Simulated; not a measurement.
Consider RbFeCl3 (cubic perovskite) (Pm-3m).

The structure was built from a prototype and need not be the compound's stable phase.

```xyz
5
Lattice="0.0000 -4.6078 0.0000 0.0000 0.0000 4.6078 -4.6078 0.0000 0.0000" Properties=species:S:1:pos:R:3 pbc="T T T"
Rb    0.0000    0.0000    0.0000
Fe   -2.3039   -2.3039    2.3039
Cl    0.0000   -2.3039    2.3039
Cl   -2.3039   -2.3039    0.0000
Cl   -2.3039    0.0000    2.3039
```

The structure was relaxed with LDA. The structure type comes from a generator and need not be one that this composition takes. The structure was generated from a model, not taken from a measurement. The runs that relaxed it are not among those shown. The program's search for lower electronic states was switched off, so nothing shows that the state found is the lowest. PAW set soft_2, made with PBE.

A constrained-RPA run (non-magnetic LDA; Fe d, bands v3 to c2, 4×4×4 mesh, medium accuracy) builds 5 functions on bands 3.5 eV wide, with 6.0 electrons in the window. The bare on-site interaction is 18.2 eV and the bare J 0.59 eV.

Question: Estimate U, U′ and J.

On the Fe d shell, U = 4.16 eV (23 % of the bare value), U′ = 3.21 eV, J = 0.46 eV.

The parent state is non-magnetic and the interaction static (zero frequency); U depends on the window and the orbitals, so it belongs to this model alone.

Run time: 2.1 min on 4 threads of Intel Xeon Platinum 8259CL at 2.50GHz (Skylake/Cascade Lake), shared host (SCF and constrained RPA, LDA, RbFeCl3, 5 atoms, k-mesh 6×6×6, cutoff 420 eV, screening k-mesh 4×4×4).

[Paths, hosts, dates, memory and timing lines, banners, echoed tables and standing remarks are left out of the program output.]

[Logs are printed without paths, hosts, clocks, repeated set-up lines and the standing remarks that a program may print on its own settings, such as how far it seeks lower states.]

[Runs of the session that timed out or met a known fault of the program may be left out.]

[Hosts, paths, dates, database ids (printed as entryN), source tags and the programs' standing remarks are cut or masked in the printed files.]
